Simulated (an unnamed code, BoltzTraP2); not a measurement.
**Band extrema and thermoelectric coefficients of KAgF2 (invented, alpha-NaFeO2 type)**

Wanted: the gap, valleys, effective masses and constant-relaxation-time transport of KAgF2 (invented, alpha-NaFeO2 type).

Main program and level: unnamed code; DFT PBE, scalar-relativistic, plane waves, PAW.

Report form: the programs' logs are mostly left out.

## (1) The starting structure

Symmetry: R-3m, No. 166, trigonal system. Conventional cell: a = 3.670 Å, b = 3.670 Å, c = 17.979 Å, α = 90.00°, β = 90.00°, γ = 120.00°. Nearest to K lie 6 F at 2.59 to 2.60 Å. Nearest to Ag lie 6 F at 2.59 to 2.60 Å. Nearest to F lie 3 K at 2.59 to 2.60 Å and 3 Ag at 2.59 to 2.60 Å. Farther neighbours and most contacts between anions are not listed.

## (2) A first look on a coarse mesh

A coarse mesh with broad smearing shows cheaply whether there is a gap and how far the cell is from rest. The later settings follow from it.

The input, input.yaml:

```yaml
crystal:
  lattice:
    - [1.834942, 1.059404, 5.992896]
    - [-1.834942, 1.059404, 5.992896]
    - [0.0, -2.118809, 5.992896]
  atoms:
    - { symbol: K, position: [1.0, 0.0, 0.0] }
    - { symbol: Ag, position: [0.5, 0.5, 0.5] }
    - { symbol: F, position: [0.25, 0.25, 0.25] }
    - { symbol: F, position: [0.75, 0.75, 0.75] }
kpoints:
  mp_grid: { grid: [6, 6, 6] }
hamiltonian:
  xc: pbe
scf:
  occupations: { method: gaussian, width: 0.1 }
output:
  forces: true
  stress: true
  eigenvalues: true
```

On the command line:

```sh
> dft run input.yaml --threads 2 --pin off --max-ram 5120MiB --backend cpu --events-out ev --progress --plain --runs-dir out
```

Elapsed: 1.6 s, on 2 threads of Arm Neoverse V2, shared host; peak memory 0.35 GiB.

This step gave:

```
free energy                         : -10746.7213 eV
pressure                            : 0.4459 GPa
energy per atom                     : -2686.6803 eV
volume per atom                     : 17.47 Å³
VBM k                               : 0, 0, -0.5
CBM k                               : 0, 0, 0
gap on the ground-state mesh        : 1.867 eV
direct gap on the ground-state mesh : 2.012 eV
```

Force by atom:

```tsv
atom	x (eV/Å)	y (eV/Å)	z (eV/Å)	size
K1	0.000	0.000	0.000	0.000
Ag2	0.000	0.000	0.000	0.000
F3	0.000	0.000	-0.399	0.399
F4	0.000	0.000	0.399	0.399
```

The cell starts near rest (0.4 GPa), and the mesh shows a gap of 1.87 eV.

## (3) Relaxation

Gaps and masses hang on the geometry, which is therefore relaxed at this level first.

input.yaml, the sections that differ from step 2:

```yaml
kpoints:
  mp_grid: { grid: [9, 9, 9] }
scf:
  occupations: { method: gaussian, width: 0.02 }
output:
  forces: true
  stress: true
  eigenvalues: true
  write_density: true
  write_potential: true
  elf: true
  volumetric_format: npy
relax:
  adjacent_minimum: "off"
  f_tol: 0.005
  max_steps: 80
  cell: { stress_tol: 0.05 }
# crystal, hamiltonian: as in step 2
```

Run time: 46 s. Hardware: 2 threads; peak memory 0.42 GiB.

The steps of the relaxation:

```tsv
step	energy less that of the first step (eV)	largest force component (eV/Å)	pressure (GPa)	volume (Å³)
1	0.0000	0.3994	0.45	69.90
2	-0.0293	0.1485	0.06	70.68
3	-0.0360	0.0005	-0.05	70.68
4	-0.0363	0.0040	-0.01	70.61
5	-0.0364	0.0008	0.00	70.58
6*	-0.0386	0.0008	0.06	70.58
7	-0.0386	0.0003	0.02	70.63
8*	-0.0388	0.0003	0.02	70.63
```

Relaxation steps marked * repeat the geometry before them on a plane-wave basis chosen anew for their cell, so energy and pressure can jump there.

Forces are held to the 12 operations that the run works with; a distortion that breaks them can't arise in this run.

```tsv
conventional cell, symmetrised	before	after	change
a (Å)	3.670	3.718	+1.3 %
b (Å)	3.670	3.718	+1.3 %
c (Å)	17.979	17.695	-1.6 %
volume (Å³/atom)	17.47	17.66	+1.0 %
```

The atoms that moved most (Å, as changes of fractional coordinates times the final cell):

```tsv
atom	dx	dy	dz	length
F4	0.000	0.000	0.096	0.096
F3	0.000	0.000	-0.096	0.096
```

Final coordinates:

```xyz
4
Lattice="1.8592 1.0734 5.8982 -1.8592 1.0734 5.8982 0.0000 -2.1468 5.8982" Properties=species:S:1:pos:R:3 pbc="T T T"
K     1.8592    1.0734    5.8982
Ag    0.0000    0.0000    8.8473
F     0.0000    0.0000    4.3277
F     0.0000    0.0000   13.3668
```

This step gave:

```
free energy                         : -10746.7600 eV
pressure                            : 0.02424 GPa
energy per atom                     : -2686.6900 eV
volume per atom                     : 17.66 Å³
VBM k                               : 0.1111, 0.1111, -0.3333
gap on the ground-state mesh        : 1.798 eV
direct gap on the ground-state mesh : 1.877 eV
```

ELF in the ac plane of the conventional cell at fractional y = 0.000, with atoms of K and Ag and F within 0.2 Å of it. It is the smooth field of the valence electrons, not physical close to the nuclei.

Ten even steps from '_' (0.01) to '@' (0.85), each cell a mean:
```
@@@@@@##--________..==%%@@@@
====::..__..::--::..__..--==
__________........__________
__________..........________
++++--..__............::==++
##%%%%**::________..==##@@%%
%%%%##==..__________::++%%%%
--::..__..--++++==::____..::
__________..::::::..________
__________....::....________
----::..__..::--::..__..::--
%%##++--..________..::==**##
##**++--..__________::==++**
::::..____..----::..__....::
____________......__________
________..::--==--::________
====::____::====--..__..--==
%%%%%%**::__________--##%%%%
%%%%%%++::__________--**%%%%
==--::..__....::....__..::--
__________........__________
__________..::::....________
****==..__..::::..__..::++**
%%@@@@%%==________..**@@@@@@
```
Columns run along a (3.7 Å), rows up along c (17.7 Å), edges of the conventional cell, whose origin can differ from the input's. Atoms in or near the plane, at fractional coordinates: K at (0.00, 0.00), Ag at (0.00, 0.50), F at (0.00, 0.24), F at (0.00, 0.76).

Electrostatic potential energy in the ac plane of the conventional cell at fractional y = 0.000, with atoms of K and Ag and F within 0.2 Å of it. With pseudopotentials it is smooth inside the atoms' cores, unlike the true potential.

Values in eV, 24 rows by 14 columns, each cell a mean:
```
-29 -26 -16  -2   5   8   9   9   9   7   3  -6 -21 -28
  3   4   7   8   9  10  10  11  10  10   9   8   6   4
 10  10  10  10  10  10  10   9  10  10  10  10  10  10
 11  11  10   9   8   7   5   4   5   7   9  10  10  11
  6   8  11  10   9   7   6   5   6   8   9  10  10   8
-32 -28  -8   9  10  10   9   9   9  10  10   6 -18 -31
-15 -10   3  10  10   9   8   8   8   9  10   9  -2 -12
 10  10   9   8   7   6   4   4   5   6   8   9  10  10
  9   9   9   8   8   7   6   5   6   7   8   9   9   9
  9   9   9  10  10  10  10  10  10  10  10  10   9   9
 -3  -1   3   7   9  10  11  11  11  10   9   6   1  -2
-31 -28 -20  -7   4   9  10  11  10   8   1 -12 -23 -29
-27 -24 -15  -4   6   9  10  11  10   8   3  -8 -19 -25
  3   4   6   8  10  11  11  11  11  10   9   8   5   3
  9   9   9   9   9   9   9   9   9   9   9   9   9   9
  9   9   9   8   7   6   5   4   5   6   7   8   9   9
 10  10  10   9   8   6   5   5   6   7   8   9  10  10
-25 -19  -2   9  10   9   9   9   9  10  10   7 -10 -22
-26 -21  -3  10  10  10   9   9   9  10  10   7 -11 -24
 10  11  11  10   8   6   5   4   5   7   9  10  11  11
 11  11  10  10   9   7   6   6   6   8   9  10  10  11
  9  10  10  10  10  10  10  10  10  10  10  10  10   9
 -2   0   4   7   9  10  10  10  10   9   8   6   2  -1
-33 -31 -22  -5   4   8   9   9   9   7   2 -11 -27 -32
```
Columns run along a (3.7 Å; values clipped at the 3rd and 97th percentile), rows up along c (17.7 Å), edges of the conventional cell, whose origin can differ from the input's. Atoms in or near the plane, at fractional coordinates: K at (0.00, 0.00), Ag at (0.00, 0.50), F at (0.00, 0.24), F at (0.00, 0.76).

Valence density in the ac plane of the conventional cell at fractional y = 0.000, with atoms of K and Ag and F within 0.2 Å of it. It is the smooth field of the valence electrons, not physical close to the nuclei.

Ten steps, logarithmic in the rise over the least value, from '_' (0 e/Å³) to '@' (14 e/Å³), each cell a mean:
```
****++--..__________::==++**
::....______......______..::
__________..........________
________....::::::....______
----::........::........::--
@@%%++--..__________::--**%%
##**==::..__________..::++**
..________..........______..
__________..........________
__________........__________
====::................::--==
@@@@##==::..______..--++%%@@
@@%%**==::..______..::++##%%
::::....................::::
____________......__________
__________..........________
::....____..........____....
%%##++::..__________..--**##
%%##++::..________....--**##
::..........::::::........::
________....::::::..________
__________..........________
----::..______..______..::--
##**++--..__________::==**##
```
Columns run along a (3.7 Å), rows up along c (17.7 Å), edges of the conventional cell, whose origin can differ from the input's. Atoms in or near the plane, at fractional coordinates: K at (0.00, 0.00), Ag at (0.00, 0.50), F at (0.00, 0.24), F at (0.00, 0.76).

## (4) Tighter thresholds

The runs that follow take small differences, which need a base closer to rest than an ordinary relaxation gives.

The input, input.yaml:

```yaml
crystal:
  lattice:
    - [1.8591995496, 1.0734091964, 5.898168424]
    - [-1.8591995496, 1.0734091964, 5.898168424]
    - [0.0, -2.1468188849, 5.8981683344]
  atoms:
    - { symbol: K, position: [1.0, 0.0, 0.0] }
    - { symbol: Ag, position: [0.5, 0.5, 0.5] }
    - { symbol: F, position: [0.2445780475, 0.2445780475, 0.2445780475] }
    - { symbol: F, position: [0.7554219525, 0.7554219525, 0.7554219525] }
kpoints:
  mp_grid: { grid: [9, 9, 9] }
hamiltonian:
  xc: pbe
scf:
  occupations: { method: fixed }
output:
  forces: true
  stress: true
  eigenvalues: true
relax:
  adjacent_minimum: "off"
  f_tol: 0.001
  max_steps: 60
  cell: { stress_tol: 0.01 }
```

It took 18 s on 2 threads; peak memory 0.43 GiB; 30 s of CPU time.

Little changed from the start: no atom moved by 0.005 Å and no cell edge by 0.1 %.

Numbers from this step:

| Item | Value |
| --- | --- |
| free energy | -10746.7601 eV |
| pressure | 2.65e-5 GPa |
| volume per atom | 17.67 Å³ |
| gap on the ground-state mesh | 1.799 eV |

## (5) Band mesh and path

Transport needs the bands over the whole zone. They are solved at fixed density on 18×18×18 points, with empty bands.

The input, input.yaml:

```yaml
crystal:
  lattice:
    - [1.8601827251, 1.0739768331, 5.8951448324]
    - [-1.8601827251, 1.0739768331, 5.8951448324]
    - [0.0, -2.1479541582, 5.8951447428]
  atoms:
    - { symbol: K, position: [1.0, 0.0, 0.0] }
    - { symbol: Ag, position: [0.5, 0.5, 0.5] }
    - { symbol: F, position: [0.2445644565, 0.2445644565, 0.2445644565] }
    - { symbol: F, position: [0.7554355435, 0.7554355435, 0.7554355435] }
kpoints:
  mp_grid: { grid: [9, 9, 9] }
  band_path:
    path:
      - [[0.0, 0.0, 0.0], [0.5, 0.5, 0.5], [0.81120698, 0.18879302, 0.5]]
      - [[0.5, -0.18879302, 0.18879302], [0.5, 0.0, 0.0], [0.0, 0.0, 0.0], [0.34439651, -0.34439651, 0.0]]
      - [[0.65560349, 0.0, 0.34439651], [0.5, 0.0, 0.5], [0.0, 0.0, 0.0]]
    npoints: 8
hamiltonian:
  xc: pbe
scf:
  occupations: { method: gaussian, width: 0.01 }
  n_extra_bands: 10
output:
  eigenvalues: true
  boltztrap: { nscf_kmesh: [18, 18, 18] }
checkpoint:
  read: start.run
  write: ck
  compress: false
  write_wavefunctions: false
  write_every: 100000
```

Elapsed: 26 s, on 2 threads; peak memory 0.74 GiB; 45 s of CPU time.

The electronic bands at the labelled points (eV, zero at the Fermi level of the run; v1 is the highest filled band, c1 the lowest empty one):

```tsv
point	v4	v3	v2	v1	c1	c2	c3
Γ	-1.92	-1.79	-0.98	-0.98	0.90	5.90	6.36
halfway	-1.92	-1.80	-0.95	-0.95	1.29	4.82	6.81
T	-1.91	-1.81	-0.92	-0.92	1.82	3.98	6.90
halfway	-1.82	-1.67	-1.14	-0.94	2.78	5.44	7.39
H2	-1.68	-1.66	-1.07	-1.02	4.79	6.71	7.01
jump to H0	-1.68	-1.66	-1.07	-1.02	4.79	6.71	7.01
halfway	-1.67	-1.65	-1.10	-1.00	4.65	6.00	6.20
L	-1.64	-1.64	-1.11	-0.90	4.49	5.43	5.88
halfway	-1.74	-1.69	-1.09	-0.95	2.26	5.93	7.25
Γ	-1.92	-1.79	-0.98	-0.98	0.90	5.90	6.36
halfway	-1.79	-1.65	-1.06	-1.01	2.71	6.16	7.22
S0	-1.67	-1.66	-1.07	-1.03	4.82	6.68	7.02
jump to S2	-1.67	-1.66	-1.07	-1.03	4.82	6.68	7.02
halfway	-1.66	-1.65	-1.12	-0.95	4.52	6.19	7.08
F	-1.64	-1.64	-1.16	-0.93	4.36	5.88	6.77
halfway	-1.74	-1.70	-1.03	-0.92	2.38	5.95	6.86
Γ	-1.92	-1.79	-0.98	-0.98	0.90	5.90	6.36
```

On this path the gap is indirect, 1.80 eV, with the valence top at L and the conduction bottom at Γ. The least direct gap is 1.88 eV.

## (6) Effective masses

The curvature is taken from levels at small steps around each extremum, in 13 directions and at two step lengths.

input.yaml, the sections that differ from step 5:

```yaml
kpoints:
  mp_grid: { grid: [9, 9, 9] }
output:
  eigenvalues: true
  eigenstates:
    kpoints:
      - [0.0, 0.0, 0.0]
      - [0.002368458, -0.002368458, 0.0]
      - [0.00136743, 0.00136743, -0.00273486]
      - [0.007505932, 0.007505932, 0.007505931]
      - [0.002641672, -0.000707834, -0.001933838]
      - [0.000707834, -0.002641672, 0.001933838]
      - [0.006982248, 0.003632742, 0.005307495]
      - [-0.003632742, -0.006982248, -0.005307495]
      [... 151 more points cut here ...]
# crystal, hamiltonian, scf, checkpoint: as in step 5
```

It took 11 s on 2 threads; peak memory 0.41 GiB.

Numbers from this step:

| Item | Value |
| --- | --- |
| gap | 1.796 eV |
| least direct gap at the extrema | 1.877 eV |

Principal masses from central differences at 0.008 and 0.03 1/Å; none where several bands meet, where no mass tensor could be fitted or where the gap at the point is too small for a parabola. Band extrema:

```tsv
band	point	k1	k2	k3	valleys in the zone	degeneracy	E - E_VBM (eV)	direct gap there (eV)	m1 (m_e)	m2 (m_e)	m3 (m_e)	DOS mass of one valley (m_e)	conductivity mass (m_e)	non-parabolicity (1/eV)
conduction	Γ	0	0	0	1	1	1.796	1.877	0.535	0.536	0.609	0.559	0.558	-
valence	L	0	0	-0.5	3	1	0	5.382	2.49	6.27	44.8	8.88	5.14	-
valence	T	-0.5	-0.5	-0.5	1	2	-0.0182	2.733	-	-	-	-	-	-
```

Cartesian directions of the cell. Directional masses, by row:

```tsv
band	point	branch from the edge	offset from the edge (eV)	m along 100 (m_e)	m along 010 (m_e)	m along 001 (m_e)	m along 110 (m_e)	m along 101 (m_e)	m along 011 (m_e)	m along 111 (m_e)
conduction	Γ	1	0	0.536	0.535	0.609	0.535	0.57	0.569	0.558
valence	L	1	0	2.49	8.93	14.3	3.88	4.24	6.39	4.21
valence	T	1	0	12.8	13.1	6.95	13.2	11.4	5.44	25
valence	T	2	0	1.62	1.63	6.95	1.62	2.49	3.31	1.93
```

The band alignment (eV, zero at the valence-band maximum):

```tsv
	energy (eV)
conduction Γ	1.80
valence L	0.00
valence T	-0.02
valence T	-0.02
```

The refined gap is 1.796 eV, within a few meV of the value on the ground-state mesh.

(Continued in part 2 of 2.)

[Launcher and loader lines and one remark on files are left out of these logs.]

[Logs are printed without paths, hosts, clocks, repeated set-up lines and the standing remarks that a program may print on its own settings, such as how far it seeks lower states.]

[Hosts, paths, dates, database ids (printed as entryN), source tags and the programs' standing remarks are cut or masked in the printed files.]
